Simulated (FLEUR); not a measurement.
**Fixed-spin-moment curve of GaCo with FLEUR**

How stiff is the moment of GaCo, and are there other minima?

Main program and level: FLEUR MaX-R8.1; PBE; all-electron FLAPW, Dirac cores, scalar-relativistic bands.

**1. Set-up**

It takes space group Pm-3m (No. 221, cubic). Conventional cell: a = 2.878 Å, b = 2.878 Å, c = 2.878 Å, α = 90.00°, β = 90.00°, γ = 90.00°. Nearest to Ga lie 8 Co at 2.49 Å. Nearest to Co lie 8 Ga at 2.49 Å. Farther neighbours are not listed.

Coordinates:

```xyz
2
Lattice="2.8780 0.0000 0.0000 0.0000 2.8780 0.0000 0.0000 0.0000 2.8780" Properties=species:S:1:pos:R:3 pbc="T T T"
Ga    1.4390    1.4390    1.4390
Co    0.0000    0.0000    0.0000
```

**2. Unconstrained state**

The free run tells which range of moments is worth scanning.

inpgen writes inp.xml from crystal.txt; cutoffs, mixing, functional, smearing and local orbitals are then set in the file. The k list default-1 (kpts.xml, not shown) is a Γ-centred 12×12×12 mesh; where the ranks do not divide the number of points, some are split in two of half the weight.

inp.xml

```
<?xml version="1.0" encoding="UTF-8" standalone="no"?>
<fleurInput fleurInputVersion="0.39">
   <comment>
      GaCo
   </comment>
   <calculationSetup>
      <cutoffs Kmax="3.6" Gmax="10.8" GmaxXC="10.8" numbands="0"/>
      <scfLoop itmax="120" minDistance="0.00002" maxIterBroyd="15" imix="Anderson" alpha="0.05" precondParam="0.0" spinf="2.0" sdNocoIR="T"/>
      <coreElectrons ctail="T" frcor="F" kcrel="0" coretail_lmax="0"/>
      <xcFunctional name="pbe" relativisticCorrections="F"/>
      <magnetism jspins="2"/>
      <soc l_soc="F" theta="0.0" phi="0.0" spav="F"/>
      <expertModes spex="0" secvar="F"/>
      <geometryOptimization l_f="F" forcealpha="1.0" forcemix="BFGS" epsdisp="0.00001" epsforce="0.00001"/>
      <ldaU l_linMix="F" mixParam="0.05" spinf="1.0"/>
   </calculationSetup>
   <cell>
      <bzIntegration valenceElectrons="30.0" mode="hist" fermiSmearingEnergy="0.00183747">
         <kPointListSelection listName="default-1"/>
         <xi:include xmlns:xi="http://www.w3.org/2001/XInclude" href="kpts.xml"> </xi:include>
      </bzIntegration>
      <xi:include xmlns:xi="http://www.w3.org/2001/XInclude" href="sym.xml"> </xi:include>
      <bulkLattice scale="1.0">
         <bravaisMatrix>
            <row-1>    5.4386317865988003     0.0000000000000000     0.0000000000000000</row-1>
            <row-2>    0.0000000000000000     5.4386317865988003     0.0000000000000000</row-2>
            <row-3>    0.0000000000000000     0.0000000000000000     5.4386317865988003</row-3>
         </bravaisMatrix>
      </bulkLattice>
   </cell>
   <atomSpecies>
      <species name="Gallium (Ga)" element="Ga" atomicNumber="31">
         <mtSphere radius="2.3" gridPoints="761" logIncrement="0.016"/>
         <atomicCutoffs lmax="8" lnonsphr="6"/>
         <electronConfig flipSpins="F">
            <coreConfig>(1s1/2) (2s1/2) (2p1/2) (2p3/2) (3s1/2) (3p1/2) (3p3/2)</coreConfig>
            <valenceConfig>(4s1/2) (3d3/2) (3d5/2) (4p1/2) (4p3/2)</valenceConfig>
            <stateOccupation state="(4p1/2)" spinUp="0.166667" spinDown="0.166667"/>
            <stateOccupation state="(4p3/2)" spinUp="0.333333" spinDown="0.333333"/>
         </electronConfig>
         <energyParameters s="4" p="4" d="3" f="4"/>
      </species>
      <species name="Cobalt (Co2.000" element="Co" atomicNumber="27">
         <mtSphere radius="2.3" gridPoints="761" logIncrement="0.016"/>
         <atomicCutoffs lmax="8" lnonsphr="6"/>
         <electronConfig flipSpins="F">
            <coreConfig>(1s1/2) (2s1/2) (2p1/2) (2p3/2)</coreConfig>
            <valenceConfig>(3s1/2) (3p1/2) (3p3/2) (4s1/2) (3d3/2) (3d5/2)</valenceConfig>
            <stateOccupation state="(3d3/2)" spinUp="1.5" spinDown="1.3"/>
            <stateOccupation state="(3d5/2)" spinUp="3.0" spinDown="1.2"/>
         </electronConfig>
         <energyParameters s="4" p="4" d="3" f="4"/>
         <lo type="SCLO" l="0" n="3" eDeriv="0"/>
         <lo type="SCLO" l="1" n="3" eDeriv="0"/>
      </species>
   </atomSpecies>
   <atomGroups>
      <atomGroup species="Gallium (Ga)">
         <relPos label="                   1">1.000/2.000 1.000/2.000 1.000/2.000</relPos>
         <force calculate="T" relaxXYZ="TTT"/>
      </atomGroup>
      <atomGroup species="Cobalt (Co2.000">
         <relPos label="                   2">.0000000000 .0000000000 .0000000000</relPos>
         <force calculate="T" relaxXYZ="TTT"/>
      </atomGroup>
   </atomGroups>
   <output dos="F" band="F" slice="F">
      <bandDOS minEnergy="-.5*Htr" maxEnergy="0.5*Htr" sigma="0.015" storeEVData="T"/>
      <plotting iplot="0" polar="F">
         <plot TwoD="T" vec1="  1.0  0.0  0.0" vec2="  0.0  1.0  0.0" vec3="  0.0  0.0  1.0" zero="  0.0  0.0  0.0" file="plot"/>
      </plotting>
      <moessbauerParams electricFieldGradient="F" isomerShift="F" coreHyperfine="F" valenceHyperfine="F"/>
   </output>
</fleurInput>
```

crystal.txt

```
GaCo
&input film=F cartesian=F /
2.87800000000  0.00000000000  0.00000000000
0.00000000000  2.87800000000  0.00000000000
0.00000000000  0.00000000000  2.87800000000
1.8897261246
1.0 1.0 1.0

2
31 0.50000000000  0.50000000000  0.50000000000
27 0.00000000000  0.00000000000  0.00000000000 : 2.000

&kpt div1=12 div2=12 div3=12 gamma=T /
```

Started as:

```bash
$ OMP_NUM_THREADS=1 inpgen -f crystal.txt > inpgen.log  # inp.xml is then edited as shown
$ OMP_NUM_THREADS=1 mpirun -n 4 fleur_MPI > fleur.log
```

Log:

```text
Welcome to FLEUR        (www.flapw.de)
      MaX-Release 8.1          (www.max-centre.eu)

 ========== k-point set info ==========
 Selected k-point list: default-1
 k-point list type: mesh
 12 x 12 x 12
 Number of k points: 84

 ------------Calculation Setup---------------------------
 Number of MPI-tasks      :            4
 Number of PE/node        :            4
 Number of OMP-threads    :            1
 k-points in parallel     :            4
 pe's per k-point         :            1
 No of k-point loops      :           21
 Eigenvalue solver        :       lapack
 Number of basis functions:          148
 Approximate size of matrices (H+S) per k-point:         0.000 GB
 --------------------------------------------------------
 Iteration:     1   Distance:      29.07034727 me/bohr^3
 Iteration:     2   Distance:      25.92459236 me/bohr^3
 Iteration:     3   Distance:      18.66454304 me/bohr^3
 Iteration:     4   Distance:      12.76421452 me/bohr^3
 Iteration:     5   Distance:      11.53222398 me/bohr^3
 Iteration:     6   Distance:       3.87977388 me/bohr^3
 Iteration:     7   Distance:       4.81947904 me/bohr^3
 Iteration:     8   Distance:       6.74449999 me/bohr^3
 Iteration:     9   Distance:       4.76000655 me/bohr^3
 Iteration:    10   Distance:       3.79829868 me/bohr^3
[... 29 iterations left out ...]
 Iteration:    40   Distance:       0.00042034 me/bohr^3
 Iteration:    41   Distance:       0.00046927 me/bohr^3
 Iteration:    42   Distance:       0.00006377 me/bohr^3
 Iteration:    43   Distance:       0.00004513 me/bohr^3
 Iteration:    44   Distance:       0.00004506 me/bohr^3
 Iteration:    45   Distance:       0.00004443 me/bohr^3
 Iteration:    46   Distance:       0.00004345 me/bohr^3
 Iteration:    47   Distance:       0.00003804 me/bohr^3
 Iteration:    48   Distance:       0.00002164 me/bohr^3
 Iteration:    49   Distance:       0.00001904 me/bohr^3

 ********************************************************************
 Run finished successfully
 Stop message:
   all done
 ********************************************************************

--- out.xml (last complete iteration) ---
<iteration numberForCurrentRun="   49" overallNumber="   49">
         <energyParameters units="Htr">
            <atomicEP atomType="1" spin="1" branch="4s" branchLowest="-4.91" branchHighest="1.14" value="0.0915140327"/>
            <atomicEP atomType="1" spin="1" branch="4p" branchLowest="-3.10" branchHighest="1.78" value="0.2775357063"/>
            <atomicEP atomType="1" spin="1" branch="3d" branchLowest="-9.99" branchHighest="-0.14" value="-0.1717533050"/>
            <atomicEP atomType="1" spin="1" branch="4f" branchLowest="-9.99" branchHighest="3.53" value="0.6239076078"/>
            <atomicEP atomType="2" spin="1" branch="4s" branchLowest="-3.09" branchHighest="1.80" value="0.2060070636"/>
            <atomicEP atomType="2" spin="1" branch="4p" branchLowest="-1.74" branchHighest="2.38" value="0.3401491910"/>
            <atomicEP atomType="2" spin="1" branch="3d" branchLowest="-9.99" branchHighest="0.45" value="0.3180086600"/>
            <atomicEP atomType="2" spin="1" branch="4f" branchLowest="-9.99" branchHighest="3.60" value="0.6552056467"/>
            <loAtomicEP atomType="2" spin="1" branch="3s" branchLowest="-32.37" branchHighest="-3.09" value="-3.0994663191"/>
            <loAtomicEP atomType="2" spin="1" branch="3p" branchLowest="-27.62" branchHighest="-1.74" value="-1.7521699234"/>
            <atomicEP atomType="1" spin="2" branch="4s" branchLowest="-4.91" branchHighest="1.14" value="0.0914175784"/>
            <atomicEP atomType="1" spin="2" branch="4p" branchLowest="-3.10" branchHighest="1.78" value="0.2774190069"/>
            <atomicEP atomType="1" spin="2" branch="3d" branchLowest="-9.99" branchHighest="-0.14" value="-0.1717701885"/>
            <atomicEP atomType="1" spin="2" branch="4f" branchLowest="-9.99" branchHighest="3.53" value="0.6237787433"/>
            <atomicEP atomType="2" spin="2" branch="4s" branchLowest="-3.09" branchHighest="1.80" value="0.2059413002"/>
            <atomicEP atomType="2" spin="2" branch="4p" branchLowest="-1.74" branchHighest="2.38" value="0.3399868628"/>
            <atomicEP atomType="2" spin="2" branch="3d" branchLowest="-9.99" branchHighest="0.45" value="0.3190794444"/>
            <atomicEP atomType="2" spin="2" branch="4f" branchLowest="-9.99" branchHighest="3.61" value="0.6549734379"/>
            <loAtomicEP atomType="2" spin="2" branch="3s" branchLowest="-32.36" branchHighest="-3.09" value="-3.0978916600"/>
            <loAtomicEP atomType="2" spin="2" branch="3p" branchLowest="-27.62" branchHighest="-1.74" value="-1.7506367317"/>
         </energyParameters>
         <bandgap value="0.0023247942" units="eV"/>
         <sumValenceSingleParticleEnergies value="-15.2850225128" units="Htr"/>
         <FermiEnergy value="0.3814261101" units="Htr"/>
         <valenceDensity>
            <mtCharges spin="1">
               <mtCharge atomType="1" total="5.8144617" s="0.3981466" p="0.4173496" d="4.9797498" f="0.0154438"/>
               <mtCharge atomType="2" total="8.1006091" s="1.1717884" p="3.1865423" d="3.7321037" f="0.0081374"/>
            </mtCharges>
            <mtCharges spin="2">
               <mtCharge atomType="1" total="5.8158932" s="0.3984505" p="0.4180379" d="4.9801359" f="0.0155185"/>
               <mtCharge atomType="2" total="8.0650137" s="1.1715614" p="3.1870694" d="3.6961941" f="0.0081531"/>
            </mtCharges>
            <spinDependentCharge spin="1" total="15.0158240" interstitial="1.1007532" mtSpheres="13.9150708"/>
            <spinDependentCharge spin="2" total="14.9841760" interstitial="1.1032692" mtSpheres="13.8809068"/>
            <totalCharge value="30.0000000000"/>
         </valenceDensity>
         <coreStates atomType="     1" atomicNumber=" 31" spin="1" kinEnergy="    924.1667484219" eigValSum="   -554.9243601849" lostElectrons=" 0.000643">
            <state n="1" l="0" j="0.5" energy="-375.3096834133" weight="1.0000000000"/>
            <state n="2" l="0" j="0.5" energy="-45.8463294506" weight="1.0000000000"/>
            <state n="2" l="1" j="0.5" energy="-40.5227141439" weight="1.0000000000"/>
            <state n="2" l="1" j="1.5" energy="-39.5064747736" weight="2.0000000000"/>
            <state n="3" l="0" j="0.5" energy="-4.9151020218" weight="1.0000000000"/>
            <state n="3" l="1" j="0.5" energy="-3.1947399966" weight="1.0000000000"/>
            <state n="3" l="1" j="1.5" energy="-3.0614208057" weight="2.0000000000"/>
         </coreStates>
         <coreStates atomType="     1" atomicNumber=" 31" spin="2" kinEnergy="    924.1667662967" eigValSum="   -554.9244412579" lostElectrons=" 0.000643">
            <state n="1" l="0" j="0.5" energy="-375.3096862482" weight="1.0000000000"/>
            <state n="2" l="0" j="0.5" energy="-45.8463367101" weight="1.0000000000"/>
            <state n="2" l="1" j="0.5" energy="-40.5227207152" weight="1.0000000000"/>
            <state n="2" l="1" j="1.5" energy="-39.5064814614" weight="2.0000000000"/>
            <state n="3" l="0" j="0.5" energy="-4.9151146780" weight="1.0000000000"/>
            <state n="3" l="1" j="0.5" energy="-3.1947528710" weight="1.0000000000"/>
            <state n="3" l="1" j="1.5" energy="-3.0614335563" weight="2.0000000000"/>
         </coreStates>
         <coreStates atomType="     2" atomicNumber=" 27" spin="1" kinEnergy="    624.9512106628" eigValSum="   -393.5658127212" lostElectrons=" 0.000000">
            <state n="1" l="0" j="0.5" energy="-278.3242259241" weight="1.0000000000"/>
            <state n="2" l="0" j="0.5" energy="-32.3651594436" weight="1.0000000000"/>
            <state n="2" l="1" j="0.5" energy="-27.9887029977" weight="1.0000000000"/>
            <state n="2" l="1" j="1.5" energy="-27.4438621779" weight="2.0000000000"/>
         </coreStates>
         <coreStates atomType="     2" atomicNumber=" 27" spin="2" kinEnergy="    624.9586509075" eigValSum="   -393.5633977261" lostElectrons=" 0.000000">
            <state n="1" l="0" j="0.5" energy="-278.3242296023" weight="1.0000000000"/>
            <state n="2" l="0" j="0.5" energy="-32.3644174538" weight="1.0000000000"/>
            <state n="2" l="1" j="0.5" energy="-27.9881556566" weight="1.0000000000"/>
            <state n="2" l="1" j="1.5" energy="-27.4432975067" weight="2.0000000000"/>
         </coreStates>
         <allElectronCharges>
            <spinDependentCharge spin="1" total="29.0158240" interstitial="1.1013506" mtSpheres="27.9144734"/>
            <spinDependentCharge spin="2" total="28.9841760" interstitial="1.1038665" mtSpheres="27.8803095"/>
            <totalCharge value="57.9999999870"/>
         </allElectronCharges>
         <magneticMomentsInMTSpheres units="muBohr">
            <globalMagMoment atomType="1" vec="0.00000   0.00000  -0.00143"/>
            <localMagMoment atomType="1" vec="0.00000   0.00000  -0.00143"/>
            <globalMagMoment atomType="2" vec="0.00000   0.00000   0.03560"/>
            <localMagMoment atomType="2" vec="0.00000   0.00000   0.03560"/>
         </magneticMomentsInMTSpheres>
         <moessbauerParams unitsHFF="kG" unitsIS="e/bohr^3" unitsEFG="Htr/bohr^2">
         </moessbauerParams>
         <totalEnergy value="    -3337.6105899852" units="Htr">
            <sumOfEigenvalues value="    -1912.2630344028">
               <coreElectrons value="-1896.9780118900"/>
               <valenceElectrons value="-15.2850225128"/>
            </sumOfEigenvalues>
            <densityCoulombPotentialIntegral value="-5132.9065082078"/>
            <densityEffectivePotentialIntegral value="-5308.9767960564"/>
            <chargeDenXCDenIntegral value="-135.4794719006"/>
            <FockExchangeEnergyValence value="0.0000000000"/>
            <FockExchangeEnergyCore value="0.0000000000"/>
            <atomTypeDependentContributions atomType="1">
               <electronNucleiInteractionDifferentMTs value="2339.5465395840"/>
               <MadelungTerm value="-13.8942394254"/>
            </atomTypeDependentContributions>
            <atomTypeDependentContributions atomType="2">
               <electronNucleiInteractionDifferentMTs value="1669.5578270397"/>
               <MadelungTerm value="-9.3930195852"/>
            </atomTypeDependentContributions>
            <tkbTimesEntropy value="0.0003852122"/>
            <freeEnergy value="-3337.6109751974"/>
            <extrapolationTo0K value="-3337.6107825913"/>
         </totalEnergy>
         <densityConvergence units="me/bohr^3">
            <chargeDensity spin="1" distance="0.0000118604"/>
            <chargeDensity spin="2" distance="0.0000116311"/>
            <overallChargeDensity distance="0.0000137628"/>
            <spinDensity distance="0.0000190391"/>
         </densityConvergence>
      </iteration>
```

It took 27 s on 4 MPI ranks of Intel Xeon Platinum 8375C at 2.90GHz (Ice Lake), shared host; peak memory 0.23 GiB.

Read from the output:

| Property | Result |
| --- | --- |
| free energy | -90821.0214 eV |
| program's band gap on this mesh (in a metal only a level spacing) | 0.002325 eV |
| final state | weak moments in the typed pattern, under 0.15 μB |

After 49 cycles the largest moment is only 0.036 μB, under the 0.15 μB from which a state is called magnetic here.

**3. No spin polarisation**

inp.xml, as its differences from that of step 2:

```diff
@@ -10,3 +10,3 @@
       <xcFunctional name="pbe" relativisticCorrections="F"/>
-      <magnetism jspins="2"/>
+      <magnetism jspins="1"/>
       <soc l_soc="F" theta="0.0" phi="0.0" spav="F"/>
@@ -42,3 +42,3 @@
       </species>
-      <species name="Cobalt (Co2.000" element="Co" atomicNumber="27">
+      <species name="Cobalt (Co)" element="Co" atomicNumber="27">
          <mtSphere radius="2.3" gridPoints="761" logIncrement="0.016"/>
@@ -48,4 +48,4 @@
             <valenceConfig>(3s1/2) (3p1/2) (3p3/2) (4s1/2) (3d3/2) (3d5/2)</valenceConfig>
-            <stateOccupation state="(3d3/2)" spinUp="1.5" spinDown="1.3"/>
-            <stateOccupation state="(3d5/2)" spinUp="3.0" spinDown="1.2"/>
+            <stateOccupation state="(3d3/2)" spinUp="1.400000" spinDown="1.400000"/>
+            <stateOccupation state="(3d5/2)" spinUp="2.100000" spinDown="2.100000"/>
          </electronConfig>
@@ -61,3 +61,3 @@
       </atomGroup>
-      <atomGroup species="Cobalt (Co2.000">
+      <atomGroup species="Cobalt (Co)">
          <relPos label="                   2">.0000000000 .0000000000 .0000000000</relPos>
```

crystal.txt, as its differences from that of step 2:

```diff
@@ -10,3 +10,3 @@
 31 0.50000000000  0.50000000000  0.50000000000
-27 0.00000000000  0.00000000000  0.00000000000 : 2.000
+27 0.00000000000  0.00000000000  0.00000000000
```

Log:

```text
[banner, memory and clock lines left out]
Welcome to FLEUR        (www.flapw.de)
      MaX-Release 8.1          (www.max-centre.eu)

 ========== k-point set info ==========
 Selected k-point list: default-1
 k-point list type: mesh
 12 x 12 x 12
 Number of k points: 84

 [... set-up left out ...]
 Iteration:     1   Distance:      24.85933848 me/bohr^3
 Iteration:     2   Distance:      16.50387366 me/bohr^3
 Iteration:     3   Distance:      10.40091054 me/bohr^3
 Iteration:     4   Distance:       6.95935360 me/bohr^3
 Iteration:     5   Distance:       6.61940523 me/bohr^3
 Iteration:     6   Distance:       2.00994593 me/bohr^3
 Iteration:     7   Distance:       1.61361886 me/bohr^3
 Iteration:     8   Distance:       0.11562208 me/bohr^3
 Iteration:     9   Distance:       0.13002459 me/bohr^3
 Iteration:    10   Distance:       0.01163758 me/bohr^3
 Iteration:    11   Distance:       0.01332130 me/bohr^3
 Iteration:    12   Distance:       0.00164855 me/bohr^3
 Iteration:    13   Distance:       0.00091262 me/bohr^3
 Iteration:    14   Distance:       0.00005026 me/bohr^3
 Iteration:    15   Distance:       0.00001309 me/bohr^3

 ********************************************************************
 Run finished successfully
 Stop message:
   all done
 ********************************************************************

--- out.xml (last complete iteration) ---
<iteration numberForCurrentRun="   15" overallNumber="   15">
         [... left out ...]
         <bandgap value="0.0206982417" units="eV"/>
         <sumValenceSingleParticleEnergies value="-15.2849854281" units="Htr"/>
         <FermiEnergy value="0.3815057005" units="Htr"/>
         [... left out ...]
         <totalEnergy value="    -3337.6105883920" units="Htr">
            <sumOfEigenvalues value="    -1912.2630044873">
               <coreElectrons value="-1896.9780190592"/>
               <valenceElectrons value="-15.2849854281"/>
            </sumOfEigenvalues>
         [... left out ...]
            <freeEnergy value="-3337.6109749363"/>
            <extrapolationTo0K value="-3337.6107816641"/>
         </totalEnergy>
         <densityConvergence units="me/bohr^3">
            <chargeDensity spin="1" distance="0.0000130923"/>
         </densityConvergence>
      </iteration>
```

It took 6.2 s on 4 MPI ranks; peak memory 0.21 GiB; 24 s of CPU time.

Numbers from this step:

```yaml
free_energy: -90821.0214 eV
program_s_band_gap_on_this_mesh_in_a_metal_only_a_level_spacing: 0.02070 eV
final_state: non-magnetic (no spin polarisation)
```

Its energy lies +0.0 meV a cell from the free run's.

(Continued in part 2 of 2.)

[Logs and program files are shortened in this print: banners, set-up blocks, solver, clock and traceback lines can be left out without a mark of their own.]

[Logs are printed without paths, hosts, clocks, repeated set-up lines and the standing remarks that a program may print on its own settings, such as how far it seeks lower states.]

[Hosts, paths, dates, database ids (printed as entryN), source tags and the programs' standing remarks are cut or masked in the printed files.]

[Where a cell is said to come from a database of computed structures, the database is the Materials Project.]
